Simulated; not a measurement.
# HfS2 on SnS2: bands of a van der Waals stack, part 2 of 3

Aim: the bands of HfS2 on SnS2, sorted by sheet, and how their edges line up.

DFT, PBE, plane-wave PAW, default files, scalar-relativistic (the session's first sound run).

So far, gap on the k-mesh (eV): step 2 (relaxation) 1.15.

**3. Bands by sheet**

The two sheets share one cell, so nothing needs unfolding; each state is weighed by the sheet it lies on.

The input, input.yaml:

```yaml
crystal:
  lattice:
    - [3.65775553, 0.0, 0.0]
    - [-1.828877765, 3.1677092098, 0.0]
    - [0.0, 0.0, 22.9308705265]
  atoms:
    - { symbol: S, position: [0.3333333333, 0.6666666667, 0.7037008529] }
    - { symbol: Hf, position: [0.0, 0.0, 0.6410320584] }
    - { symbol: S, position: [0.6666666667, 0.3333333333, 0.5785690957] }
    - { symbol: S, position: [0.6666666667, 0.3333333333, 0.4250556141] }
    - { symbol: Sn, position: [0.3333333333, 0.6666666667, 0.3603077744] }
    - { symbol: S, position: [0.0, 0.0, 0.2954801574] }
kpoints:
  mp_grid: { grid: [12, 12, 1] }
scf:
  occupations: { method: fermi_dirac, width: 0.02 }
  n_extra_bands: 8
hamiltonian:
  xc: pbe
  pseudopotentials: { kind: paw }
output:
  forces: true
  write_potential: true
  volumetric_format: []
  efg: { contact_densities: true }
  dos:
    projected: true
    de: 0.05
    e_range: [-30, 12]
    method: { smearing: { sigma: 0.12, scheme: gaussian } }
  eigenstates:
    kpoints:
      - [0.33333333, 0.33333333, 0.0]
      - [0.31666667, 0.31666667, 0.0]
      - [0.3, 0.3, 0.0]
      - [0.28333333, 0.28333333, 0.0]
      - [0.26666667, 0.26666667, 0.0]
      - [0.25, 0.25, 0.0]
      # [... 40 more points ...]
      - [0.36666667, 0.26666667, 0.0]
      - [0.35, 0.3, 0.0]
    e_range: [-6.0, 4.0]
    unfold:
      supercell_matrix: [[1, 0, 0], [0, 1, 0], [0, 0, 1]]
      layers: { axis: 3, edges: [0.01, 0.50138, 0.99] }
efield:
  axis: 3
  dipole_correction: true
```

Command:

```
> dft run input.yaml --threads 8 --pin off --max-ram 14336MiB --backend cpu --events-out ev --progress --plain --runs-dir out
```

Numbers of over 12 decimals in the logs are rounded to 6 here.

The log of the run:

```text
[...]
Sn, Hf: output.efg is read without spin–orbit coupling, which moves field gradients at and beside such atoms by some per cent and up to a factor of two; PAW files take it under magnetization.noncollinear and magnetization.spin_orbit
[...]
Crystal: 6 atoms, lattice volume = 265.693 Å³
Basis set: ecut = 420 eV, 5165 PW (Γ), exchange–correlation on 50×50×320 points (8 copies of the dense FFT grid, shifted against one another)
Bands: 40, of which v1, the nominal top of the filled ones, is band 32 counted from 1 (31 counted from 0)
Symmetry: 6 space group operations
[...]
k-points: 19 of 144 (time reversal used)
[...]
SCF iter   1: F=—  HF=-25359.644250 eV  |F-HF|=—  |Δ(HF+E_count)|=         —  Δρ=1.15e-3  dr2=8.38e-3  ethr=1.77e-3  p=0.006 e·Å  D=3.94e-3 V/Å  ΔV_dip=-0.09 eV  dr2_dipole=1.77e-3  V_vac-E_F(+/−)=5.71/5.80 eV  ⟨swp⟩=10.1  Hψ=3808  notcnv=0
[...]
SCF iter   8: F=-25359.645603 eV  HF=-25359.645603 eV  |F-HF|=7.93e-8  |Δ(HF+E_count)|=   5.59e-7  Δρ=3.47e-6  dr2=2.03e-8  ethr=1.56e-10  p=-0.006 e·Å  D=-4.21e-3 V/Å  ΔV_dip=0.10 eV  dr2_dipole=7.47e-14  V_vac-E_F(+/−)=5.87/5.78 eV  ⟨swp⟩=19.3  Hψ=6784  notcnv=0
SCF 1 converged in 8 iterations: F = -25359.645603 eV  dr2 = 2.03e-8
[...]
NSCF: frozen V_eff on 48 k-points
efield: sawtooth ramp at fractional position 0.9496 (kept from the solve that this one continues, or follows in the run), width 0.1000; the density the first Hamiltonian is built on has a dipole p = -0.006 e·Å; the dipole correction subtracts the counter field D = -4.21e-3 V/Å, which shifts the + side's vacuum level by +0.10 eV against the − side's; the planar-averaged density in the ramp window peaks in size at 1.1e-6 e/Å³
SCF converged after 8 iterations
Free energy (F): -25359.645603 eV
[...]
Internal energy: -25359.645603 eV  (E = F + TS)
E sigma→0 (E₀):  -25359.645603 eV
Fermi energy:    1.402251 eV
Dipole field:    D = -0.004208 V/Å  (p = -0.006179 e·Å, saw-weighted, corrected)
Work function:   Φ+ = 5.8733 eV   Φ− = 5.7768 eV
[...]
--- Forces (eV/Å), atoms counted from 1 ---
  atom   1  S     -0.00000000     0.00000000     0.08209614
  atom   2  Hf     0.00000000    -0.00000000     0.06335576
  atom   3  S      0.00000000    -0.00000000    -0.01992918
  atom   4  S      0.00000000    -0.00000000     0.00948574
  atom   5  Sn     0.00000000    -0.00000000    -0.05266592
  atom   6  S     -0.00000000     0.00000000    -0.08232439
  max |Σ_I F_I| component: 1.82e-5 eV/Å
--- PAW observables at the nuclei: V_zz in 10²¹ V/m², potentials from the cell's mean, atoms counted from 1 ---
  atom   1  S  V_zz =    -0.762548   η = 0.0000   by run symmetry: allowed
            electrostatic potential = -1627.655612 V   contact ρ = 19767.540139 e/Å³
  atom   2  Hf V_zz =    -1.113799   η = 0.0000   by run symmetry: allowed
            electrostatic potential = -14164.734804 V   contact ρ = 7528585.721405 e/Å³
  atom   3  S  V_zz =    -0.668605   η = 0.0000   by run symmetry: allowed
            electrostatic potential = -1627.633531 V   contact ρ = 19767.608288 e/Å³
  atom   4  S  V_zz =    -4.266954   η = 0.0000   by run symmetry: allowed
            electrostatic potential = -1627.158386 V   contact ρ = 19771.826457 e/Å³
  atom   5  Sn V_zz =    +0.504552   η = 0.0000   by run symmetry: allowed
            electrostatic potential = -8162.608431 V   contact ρ = 1236308.944978 e/Å³
  atom   6  S  V_zz =    -4.483137   η = 0.0000   by run symmetry: allowed
            electrostatic potential = -1627.166273 V   contact ρ = 19771.621774 e/Å³
--- Band table (eV; the first three rows and the last of 19) ---
  k-point 0: bands = [... 28 lower, 0.3257, 0.3257, 0.8311, 0.8311, 2.8993, 2.9173, 2.9173, 3.7448, ... 4 higher]
  k-point 1: bands = [... 28 lower, 0.3122, 0.3715, 0.3915, 0.6372, 2.9465, 3.1637, 3.1858, 3.9081, ... 4 higher]
  k-point 2: bands = [... 28 lower, -0.3922, 0.2564, 0.4118, 0.5294, 2.8116, 3.3886, 3.6746, 4.2420, ... 4 higher]
  k-point 18: bands = [... 28 lower, -0.9369, -0.8922, -0.2499, -0.1234, 3.0578, 3.6022, 4.4910, 4.4956, ... 4 higher]
```

The job ended after 18 s (8 threads of Arm Neoverse N1, shared host; peak memory 1.1 GiB).

Reading the cycles: dr2 is the Hartree energy of the density residual (eV), the measure of convergence; HF is the Harris–Foulkes estimate of the energy, which meets the free energy F at convergence.

Numbers from this step:

```yaml
free_energy: -25359.6456 eV
zero_of_energy: valence-band maximum
share_of_occupied_states_in_no_projected_shell: 0.0051 of the occupied states in the window
```

A(k,E), total over k along the path and E. Zero: valence-band maximum.

Ten even steps from '0' (0.0 eV⁻¹) to '9' (7.1 eV⁻¹), each cell a mean:
```
222000001211220222210000000122
111221000122222121000000000001
222335665421112531000000000122
222222223467676212200000002322
000000000001211122331000033100
000000000000000000124533420000
000000000000000000000022100000
000000000000000000000000000000
000000000001210000000000000000
000000122246564432100000000000
001233213798988654555433311100
542233467535655424555555544445
135433544464346761111233454431
752124322320001155100000023357
124554323300000215776544555321
001543346335553342456777633200
124111342221012233222233443431
764456752000000024411100014367
655444101222122221330000000356
343320000001110000024100002443
000000000000000000001444454100
000000000000000000000011100000
```
Columns: k along the path (Å⁻¹) from 0 to 2.71; rows upwards: E (eV) from -5.13 to 3.58.

A(k,E), top over k along the path and E. Zero: valence-band maximum.

Ten even steps from '_' (0.03 eV⁻¹) to '@' (4.86 eV⁻¹), each cell a mean:
```
--==--..________::--..________::----==::______________..----
......--==::..____..----------::--::______________________..
------====++**++==::........::--..____________________::----
__________..::::==**####**##**--..__________________::::____
______________________..::......------..__________--..______
____________________________________..------------__________
____________________________________________________________
____________________________________________________________
______________________..--..________________________________
____________..::----==##**##++----::..______________________
________..::::..::++**==----**++==------::..________________
______::::....::----..______..--..--==++++++====--....______
..::==::____--::::::__________..::____....------++++----::..
@@##--::--==::::::______________::..____________..::====##@@
::--++**++====::..______________..======++++++++++####==--::
____..==============++######++==----====------==--::::--____
..----......::..::==--......--==--::::::::----====--::::--..
%%++======**##**--..____________::====::::..______..::--++%%
====----==::....::----::::::------::::--..______________--==
____....______________......__________..--..________::--..__
__________________________________________::--------::______
____________________________________________________________
```
Columns: k along the path (Å⁻¹) from 0 to 2.71; rows upwards: E (eV) from -5.13 to 3.58.

A(k,E), bottom over k along the path and E. Zero: valence-band maximum.

Values in eV⁻¹, 12 rows by 16 columns, each cell a mean:
```
0.04 0.05 0.05 0.07 0.12 0.20 0.99 0.47 0.14 0.07 0.03 0.03 0.03 0.02 0.03 0.04
0.95 1.02 1.14 1.19 1.16 1.11 0.49 0.92 1.16 0.84 0.08 0.03 0.03 0.04 0.29 0.91
0.33 0.26 0.14 0.08 0.06 0.13 0.80 0.35 0.09 0.45 1.13 0.37 0.12 0.77 0.99 0.37
0.04 0.04 0.03 0.03 0.04 0.05 0.07 0.06 0.04 0.05 0.15 0.93 1.18 0.53 0.05 0.04
0.04 0.05 0.05 0.06 0.08 0.11 0.15 0.13 0.11 0.09 0.08 0.09 0.10 0.07 0.05 0.04
0.25 0.76 0.83 0.56 0.95 2.23 2.89 2.29 1.44 1.40 1.53 1.52 1.35 0.72 0.41 0.23
2.08 1.52 1.41 2.23 2.75 2.63 3.16 3.47 2.64 1.22 1.03 1.04 1.21 1.80 1.99 2.11
0.31 0.40 0.99 1.09 0.85 1.54 0.38 0.68 1.62 2.22 0.88 0.42 0.42 0.33 0.29 0.31
0.11 0.78 0.81 0.69 1.79 0.12 0.06 0.07 0.72 0.59 1.73 2.15 2.16 1.65 0.78 0.11
1.33 1.16 1.27 1.74 0.23 0.05 0.03 0.04 0.12 0.94 0.25 0.17 0.17 0.77 1.38 1.32
2.43 1.86 1.25 0.28 0.04 0.06 0.06 0.06 0.04 0.22 1.09 0.42 0.12 0.18 1.18 2.42
0.12 0.16 0.08 0.03 0.02 0.09 0.13 0.12 0.03 0.02 0.10 0.89 1.18 1.14 0.59 0.13
```
Columns: k along the path (Å⁻¹) from 0 to 2.71; rows upwards: E (eV) from -5.13 to 3.58.

Peaks of A(k,E) at the labelled points: for each region the eleven nearest the zero at most, each over 6 % of that point's highest, and the highest may be left out; weight and spread sum the levels within three half widths or 0.3 eV, so near peaks share levels. Peaks of the spectral function, the first 40 of 67 rows:

```tsv
point	weight on	E (eV)	A (1/eV)	weight near the peak	rms spread of levels (eV)
K	total	-3.99	8.47	2	0.003
K	total	-3.59	6.8	4	0.14
K	total	-3.37	8.49	3	0.103
K	total	-1.93	5.404	3	0.09
K	total	-1.75	8.155	3	0.09
K	total	-1.07	5.37	2	0.063
K	total	-0.97	5.335	2	0.063
K	total	2.23	4.091	1	0
K	total	2.77	4.138	1	0
K	top	-3.69	4.435	1.061	0.052
K	top	-3.37	7.653	1.995	0.037
K	top	-1.91	4.704	2.831	0.087
K	top	-1.75	7.91	2.831	0.087
K	top	-0.95	0.732	0.162	0.029
K	top	2.77	4.04	0.998	0
K	bottom	-3.99	7.971	1.975	0.003
K	bottom	-3.57	4.086	1.017	0.047
K	bottom	-1.93	0.72	0.169	0.048
K	bottom	-1.07	4.98	1.838	0.063
K	bottom	-0.97	4.612	1.838	0.063
K	bottom	2.23	3.938	0.991	0
Γ	total	-3.97	4.03	1	0
Γ	total	-2.63	8.036	2	0
Γ	total	-1.45	4.292	1	0
Γ	total	-0.89	8.761	3	0.124
Γ	total	-0.51	9.89	3	0.054
Γ	total	-0.01	8.24	2	0
Γ	total	2.07	11.74	3	0.009
Γ	total	2.91	4.189	1	0
Γ	total	3.45	4.109	1	0
Γ	top	-3.97	3.885	0.97	0
Γ	top	-2.63	7.985	2	0
Γ	top	-1.45	0.973	0.22	0
Γ	top	-0.63	3.238	0.787	0.016
Γ	top	-0.01	7.917	1.994	0
Γ	top	2.09	8.169	2.051	0.003
Γ	top	2.91	3.917	0.964	0
Γ	bottom	-1.45	3.318	0.78	0
Γ	bottom	-0.89	8.391	2.217	0.079
Γ	bottom	-0.51	8.596	2.215	0.034
```

The DOS has structure finer than the step of the table below, so its rows give means over 1 eV, whole bins alone (the curve runs from -23.1 to 4.90 eV). Peaks (eV: height): total -21.2: 34.8, -11.9: 51.9, -2.4: 8.14; S 3p -3.2: 5.07, -2.5: 5.65, -1.2: 7.12, -0.7: 6.78; Hf 4f -11.9: 47.8; S 3s -12.0: 3.92, -11.4: 7.06; Hf 5d -3.2: 1.06, -2.4: 1.79, 2.3: 1.92, 4.1: 4.39.

* holds the states left over by the projection beside any projected weight of its own. The DOS by E, zero at the valence-band maximum; means over each step; 7 of 10 lines; values in states/eV/cell:

```tsv
E (eV)	total	S 3p	Hf 4f	S 3s	Hf 5d	Sn 5p	Sn 5s
-22	0.0122	6.4e-5	0	1.0e-4	0	7.1e-6	1.9e-6
-21	9.99	0.0275	0	0.0204	0	0.00344	4.8e-4
-20	0	0	0	0	0	0	0
-19	0	0	0	0	0	0	0
-18	0	0	0	0	0	0	0
-17	0	0	0	0	0	0	0
-16	0	0	0	0	0	0	0
-15	0	0	0	0	0	0	0
-14	0.243	0.0113	0	0.142	1.1e-5	0.0162	0.0723
-13	0.980	0.0383	0.00375	0.594	0.00119	0.136	0.135
-12	17.3	0.0620	13.5	2.82	0.190	0.371	0.0519
-11	3.52	0.0248	0.444	2.64	0.241	0.0850	0.0241
-10	0	0	0	0	0	0	0
-9	0	0	0	0	0	0	0
-8	9.9e-4	3.6e-4	0	1.1e-5	0	0	6.1e-4
-7	1.06	0.394	0	0.0993	2.5e-5	0.00286	0.554
-6	0.734	0.268	0	0.172	3.9e-4	0.00215	0.286
-5	0.734	0.404	0	0.0814	0.0437	0.115	0.0542
-4	3.14	1.99	8.2e-4	0.154	0.344	0.424	0.00620
-3	5.29	3.78	0.00101	0.126	0.741	0.473	0.0185
-2	5.23	3.90	0.00219	0.121	0.833	0.256	0.0105
-1	6.70	6.18	0.00411	0.0619	0.230	0.0873	0.00971
0	1.11	1.06	0.00152	0.00604	0.0233	0.00192	5.1e-4
1	0.397	0.163	0	0.00651	0.108	0.00306	0.0883
2	3.19	1.14	3.6e-4	0.0367	1.29	0.0411	0.520
3	1.82	0.489	5.3e-4	0.0127	1.10	0.0184	0.105
4	3.00	0.369	4.2e-4	0.0694	2.10	0.241	0.00152
```

This run's widths, added to any smearing of the DOS itself: Gaussian 0.3 eV, Lorentzian 0.05 eV plus 0.03 an eV of depth. Table of intensity by binding energy, zero at the valence-band maximum; values in % of the maximum within 13 eV:

```tsv
binding energy (eV)	21.2 eV	40.8 eV	1486.7 eV	8047.8 eV
-1	0.491	0.468	0.0545	0.116
0	5.91	4.46	0.190	0.438
1	52.4	36.1	1.46	4.36
2	68.7	65.4	1.74	7.59
3	55.3	51.0	1.46	6.88
4	31.1	29.1	0.999	5.55
5	3.47	3.09	0.276	1.33
6	1.69	1.39	0.419	3.59
7	2.24	1.48	0.615	6.35
8	0.274	0.837	0.450	0.890
9	0.145	1.31	0.788	1.13
10	0.0994	3.26	1.89	2.66
11	-	35.0	11.7	22.3
12	-	79.9	87.2	87.8
13	-	6.98	5.16	9.39
14	-	2.00	1.47	2.92
15	-	1.01	0.684	1.04
16	-	0.776	0.441	0.721
17	-	0.788	0.361	0.686
18	-	1.05	0.386	0.876
19	-	1.94	0.596	1.57
20	-	6.15	1.71	4.93
21	-	54.5	14.7	43.5
22	-	11.1	3.01	8.88
23	-	2.51	0.702	2.01
```

Maxima picked by a test of local sharpness, so broad peaks and shoulders can be missing; peaks within 0.45 eV of a curve's cut are left out. Valence peaks, by row:

```tsv
photon energy (eV)	binding energy (eV)	height (% of the maximum within 13 eV)	main shell	its share (%)
21.2	3.229	66.9	S 3p	49.64
21.2	2.379	100	Hf 5d	57.16
21.2	1.229	58.34	S 3p	77.93
40.8	21.18	60.84	Sn 4d	99.76
40.8	11.83	93.17	Hf 4f	64.94
40.8	3.229	63.94	Hf 5d	64.68
40.8	2.379	100	Hf 5d	72.72
40.8	1.229	42.29	S 3p	60.21
1487	21.18	16.35	Sn 4d	99.49
1487	11.88	100	Hf 4f	97.63
8048	21.18	48.58	Sn 4d	99.6
8048	11.83	100	Hf 4f	78.94
8048	7.029	6.384	Sn 5s	82.24
8048	3.279	8.128	Hf 5d	49.51
8048	2.379	11.29	Hf 5d	62.98
8048	1.279	4.895	S 3p	41.17
```

From the valence-band maximum. Planar mean, electrostatic potential against z:

z (Å), planar mean, electrostatic potential (eV) and a bar from the least value:
```
        0       6.40 ##############################
        1       6.35 ##############################
        2       6.35 ##############################
        3       6.35 ##############################
        4       6.34 ##############################
        5       6.19 ##############################
        6       2.71 #######################
        7      -5.12 #######
        8      -2.30 #############
        9      -4.69 ########
       10      -3.51 ##########
       11       5.47 ############################
       12       5.57 ############################
       13      -3.30 ###########
       14      -6.39 #####
       15      -8.86 
       16      -5.20 #######
       17       3.74 #########################
       18       6.33 ##############################
       19       6.44 ##############################
       20       6.44 ##############################
       21       6.44 ##############################
       22       6.43 ##############################
```

The intensity has structure finer than the step of the table below, so its rows give means over 1 eV, whole bins alone (the curve runs from -23.1 to 1.40 eV). Peaks (eV: height): S K-beta -1.1: 99.9; S K-beta, E along x -2.4: 85.0, -1.1: 88.7; S K-beta, E along y -2.4: 85.0, -1.1: 88.7; S K-beta, E along z -1.0: 122; S L2,3 -11.4: 99.9.

Shapes are the site's partial DOS without matrix elements, which overweights lines from ligand s bands. Table of intensity by emission energy less the core level's binding energy, zero at the valence-band maximum; means over each step; values in % of the unpolarised maximum:

```tsv
emission energy less the core level's binding energy (eV)	S K-beta	S K-beta, E along x	S K-beta, E along y	S K-beta, E along z	S L2,3	Hf L-beta5
-22	0.233	0.228	0.228	0.244	0.208	2.88
-21	0.358	0.355	0.355	0.362	0.399	3.32
-20	0.208	0.207	0.207	0.210	0.194	3.86
-19	0.179	0.177	0.177	0.184	0.211	4.57
-18	0.191	0.188	0.188	0.198	0.277	5.51
-17	0.218	0.213	0.213	0.230	0.397	6.81
-16	0.262	0.251	0.251	0.284	0.633	8.67
-15	0.345	0.315	0.315	0.405	1.25	11.4
-14	0.605	0.478	0.478	0.858	5.37	15.5
-13	1.04	0.821	0.821	1.47	17.9	21.0
-12	1.37	1.14	1.14	1.82	62.6	26.3
-11	1.10	0.999	0.999	1.31	53.3	28.1
-10	0.945	0.955	0.955	0.924	4.59	26.5
-9	1.30	1.39	1.39	1.11	1.53	25.4
-8	2.68	3.15	3.15	1.75	0.939	27.3
-7	7.30	8.97	8.97	3.96	2.69	33.3
-6	8.62	8.29	8.29	9.28	4.19	44.7
-5	15.9	16.8	16.8	14.0	2.42	62.4
-4	41.0	44.1	44.1	35.0	3.71	83.4
-3	68.7	72.6	72.6	61.1	3.26	97.8
-2	79.8	78.8	78.8	81.6	3.08	95.1
-1	93.0	83.1	83.1	113	1.60	76.8
0	34.4	29.7	29.7	43.8	0.296	55.1
```

Sums over each group's atoms; left-over states aren't shared out by site. Site centres, by row:

```tsv
group	element	shell	occupied states	centre of occupied part (eV)	centre up to the window's top (eV)
upper	S	3s	3.454	-10.91	-10.71
upper	S	3p	9.079	-2.231	-1.695
upper	Hf	6s	0.5896	-7.817	-5.532
upper	Hf	5d	2.646	-4.084	0.5637
upper	Hf	4f	14	-11.84	-11.84
lower	S	3s	3.581	-10.91	-10.14
lower	S	3p	9.072	-2.454	-1.806
lower	Sn	5s	1.224	-7.894	-4.199
lower	Sn	5p	1.974	-5.973	-2.866
lower	Sn	4d	9.998	-21.08	-21.08
```

Window up to 4.9 eV. Shell moments, by row:

```tsv
element	shell	occupied states an atom	centre of occupied part (eV)	rms width of occupied part (eV)	centre up to the window's top (eV)	rms width up to the window's top (eV)
S	3s	1.759	-10.91	2.644	-10.41	3.739
S	3p	4.538	-2.342	1.841	-1.751	2.402
Hf	6s	0.5896	-7.817	4.311	-5.532	5.952
Hf	6p*	0.3782	-3.375	3.095	0.4544	4.039
Hf	5d	2.646	-4.084	3.382	0.5637	4.096
Hf	4f	14	-11.84	0.3103	-11.84	0.3427
Sn	5s	1.224	-7.894	2.942	-4.199	5.364
Sn	5p	1.974	-5.973	4.283	-2.866	5.972
Sn	4d	9.998	-21.08	1.124	-21.08	1.147
```

The spectra weight each projected shell by its atomic cross section (Dirac–Hartree–Slater) and angular factor, for linear light with the analyser at 54.7° from the polarisation. Broadening, on top of any smearing of the DOS itself: a Gaussian of 0.3 eV and a Lorentzian of 0.05 eV plus 0.03 times the binding energy (full widths), Fermi edge at 20 K. Each atom is damped by exp[−depth/(λ cos θ)], θ = 45° from the normal, λ from the universal curve. Curves are cut 10 eV under the photon energy, above any shell that the free atom's threshold puts out of reach, or at the lower edge of the window: 10.3 eV at 21.2 eV, 23.1 eV at 40.8 eV, 23.1 eV at 1486.7 eV and 23.1 eV at 8047.8 eV. A star in tables and legends marks shells that hold the states left over by the projection (0.5 % of the filled ones), a stand-in for orbitals that the files don't project on. Dipole terms alone, which is rough above 3 keV; no background, satellites or final-state effects.

Share of each shell in the spectrum's area (%), by photon energy:

```tsv
shell	21.2 eV	40.8 eV	1486.7 eV	8047.8 eV
S 3s	0.0	11.4	4.1	19.5
S 3p	57.7	19.4	2.8	2.8
Hf 5d	40.5	36.0	1.9	6.6
Hf 4f	0.0	13.8	73.6	33.8
Sn 5s	0.0	0.1	0.3	4.9
Sn 5p	1.5	0.3	0.3	2.6
Sn 4d	0.0	18.8	16.8	28.2
```

(Part 2 of 3 ends here.)

[Logs are printed without paths, hosts, clocks, repeated set-up lines and the standing remarks that a program may print on its own settings, such as how far it seeks lower states.]

[Hosts, paths, dates, database ids (printed as entryN), source tags and the programs' standing remarks are cut or masked in the printed files.]

[Maps of the electrostatic potential energy from the program leave out the sawtooth potential of an applied field or a dipole correction, so their vacuum need not be flat; work functions include it.]
